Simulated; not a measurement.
# AlBiSe3 (model cell, started as cubic perovskite with Al in the octahedra): phonon inputs changed

Aim: a phonon run on AlBiSe3 (model cell, started as cubic perovskite with Al in the octahedra) at the usual settings, then tests of other inputs against it.

Program: an electronic-structure code. Level of theory: DFT PBEsol, scalar-relativistic, plane waves, PAW. Results are calculated unless marked as measured.

Report form: the programs' logs are mostly left out.

The structure was built from a prototype and need not be the compound's stable phase.

### Step 1. The structure

The structure is cubic, space group Pm-3m (No. 221). The conventional cell has a = 4.853 Å, b = 4.853 Å, c = 4.853 Å, α = 90.00°, β = 90.00°, γ = 90.00°. Nearest to Bi lie 12 Se at 3.43 Å. Al has 6 Se at 2.43 Å nearest. Se has 2 Al at 2.43 Å and 4 Bi at 3.43 Å nearest. Farther neighbours and most contacts between anions are not listed.

### Step 2. The dispersion

The cell comes from relaxations at this level that are not shown. Stability and thermal properties need the whole zone. Linear response on a 2×2×2 q mesh gives force constants as far as a supercell of that size would.

input.yaml reads:

```yaml
crystal:
  lattice:
    - [4.8529979444, 0.0, 0.0]
    - [0.0, 4.8529979444, 0.0]
    - [0.0, 0.0, 4.8529979444]
  atoms:
    - { symbol: Bi, position: [0.0, 0.0, 0.0] }
    - { symbol: Al, position: [0.5, 0.5, 0.5] }
    - { symbol: Se, position: [0.5, 0.5, 0.0] }
    - { symbol: Se, position: [0.5, 0.0, 0.5] }
    - { symbol: Se, position: [0.0, 0.5, 0.5] }
kpoints:
  mp_grid: { grid: [6, 6, 6] }
hamiltonian:
  xc: pbesol
scf:
  occupations: { method: methfessel_paxton, width: 0.15 }
output:
  eigenvalues: true
phonons:
  method: dfpt
  qmesh: [2, 2, 2]
  temperatures: { t_max: 1000, t_step: 50 }
  qpath:
    path:
      - [[0.0, 0.0, 0.0], [0.0, 0.5, 0.0], [0.5, 0.5, 0.0], [0.0, 0.0, 0.0], [0.5, 0.5, 0.5], [0.0, 0.5, 0.0]]
      - [[0.5, 0.5, 0.5], [0.5, 0.5, 0.0]]
    npoints: 10
```

Launch:

```sh
> dft run input.yaml --threads 8 --pin off --max-ram 14336MiB --backend cpu --events-out ev --progress --plain --runs-dir out
```

The job ended after 1.7 min (8 threads of Intel Xeon 6975P-C (Granite Rapids), shared host; peak memory 1.4 GiB).

Numbers from this step:

```yaml
volume_per_atom: 22.86 Å³
gap_on_the_k_mesh: 0 eV
sum_rule_residual_before_enforcement: 1.15e-4 eV/Å²
lowest_frequency_on_the_path: -156.9 cm⁻¹
point_group: m-3m
highest_frequency_on_the_path_or_at_a_solved_wavevector: 341.0 cm⁻¹
highest_optical_mode_at_the_zone_centre_no_lo_to_term: 339.9 cm⁻¹
lowest_optical_zone_centre_mode: -114.2 cm⁻¹
lowest_mode_on_the_q_mesh_acoustic_modes_at_gamma_apart: -156.9 cm⁻¹
```

Frequencies (cm⁻¹) solved at each irreducible wavevector; negative means imaginary. Frequencies by wavevector, by row:

```
q in reciprocal lattice units  star  mode 1  mode 2  mode 3  mode 4  mode 13  mode 14  mode 15
                        0 0 0     1  -114.2  -114.2  -114.2  -110.2    339.9    339.9    339.9
                     0 0 -0.5     3  -143.8    -102    -102  -101.5    303.4      339      339
                  0 -0.5 -0.5     3  -156.9  -122.6  -122.6   -77.9    308.7    308.7      341
               -0.5 -0.5 -0.5     1    -148    -148    -148   -90.8    319.8    319.8    319.8
```

Symmetry leaves 4 wavevectors to solve. The lowest mode among them, the acoustic zeros apart, lies at q = (0, -0.5, -0.5) and is imaginary, 156.9i cm⁻¹, so the energy falls along it.

### Step 3. Test: first element's mass doubled

The change under test: first element's mass doubled. Force constants stay, and frequencies scale with the masses.

input.yaml, as its differences from that of step 2:

```diff
@@ -28 +28,2 @@
     npoints: 10
+  masses: [{ species: Bi, mass: 417.961 }]
```

Elapsed: 56 s, on 8 threads; peak memory 1.4 GiB.

Numbers from this step:

```
highest optical mode at the zone centre (no LO-TO term) : 339.8 cm⁻¹
```

Frequencies (cm⁻¹) solved at each irreducible wavevector; negative means imaginary. Frequencies by wavevector, by row:

```
q in reciprocal lattice units  star  mode 1  mode 2  mode 3  mode 4  mode 13  mode 14  mode 15
                        0 0 0     1  -114.2  -114.2  -114.2   -97.9    339.8    339.8    339.8
                     0 0 -0.5     3  -143.8    -102    -102   -90.6    303.4      339      339
                  0 -0.5 -0.5     3  -156.9    -113    -113   -77.9    308.5    308.5      341
               -0.5 -0.5 -0.5     1    -148    -148    -148   -70.5    319.8    319.8    319.8
```

With first element's mass doubled the modes on the same q mesh, paired by rank, move by up to 20.3 cm⁻¹.

### Step 4. Test: another q mesh

The change under test: another q mesh. The response couples k to k + q. Against the base run the input also has a cap on SCF iterations.

input.yaml, as its differences from that of step 3:

```diff
@@ -17,2 +17,3 @@
   occupations: { method: methfessel_paxton, width: 0.15 }
+  max_iter: 80
 output:
@@ -21,3 +22,3 @@
   method: dfpt
-  qmesh: [2, 2, 2]
+  qmesh: [5, 5, 5]
   temperatures: { t_max: 1000, t_step: 50 }
@@ -28,2 +29 @@
     npoints: 10
-  masses: [{ species: Bi, mass: 417.961 }]
```

Run time: 3.5 s. Hardware: 8 threads; peak memory 0.95 GiB.

The run ended with an error after its SCF cycle had converged; no result of it is taken.

The fault put into the input: a q mesh that the k mesh doesn't hold.

### Step 5. What came out

```yaml
highest_optical_mode_at_the_zone_centre_no_lo_to_term_base: 340 cm⁻¹
lowest_optical_zone_centre_mode_base: -114 cm⁻¹
highest_optical_mode_at_the_zone_centre_no_lo_to_term_first_element_s_mass_doubled: 340 cm⁻¹
lowest_optical_zone_centre_mode_first_element_s_mass_doubled: -114 cm⁻¹
```

With first element's mass doubled the modes on the same q mesh, paired by rank, move by up to 20.3 cm⁻¹. With another q mesh the run ended with an error: a q mesh that the k mesh doesn't hold. The base run itself has imaginary modes: it ran to its end, but the structure is not a minimum. With no gap, or one that is small against the smearing, the frequencies hang on the k mesh and the smearing, most of all near Kohn anomalies. Spin-orbit coupling is left out, which can matter for the heavy elements here. A phonon run warned that its eigensolver left some bands unconverged in a pass. The starting cell was built on a prototype and not taken from a measurement, so the phase need not exist. These are harmonic frequencies at zero temperature: anharmonic shifts, linewidths and thermal expansion are left out.

[Logs are printed without paths, hosts, clocks, repeated set-up lines and the standing remarks that a program may print on its own settings, such as how far it seeks lower states.]

[Hosts, paths, dates, database ids (printed as entryN), source tags and the programs' standing remarks are cut or masked in the printed files.]
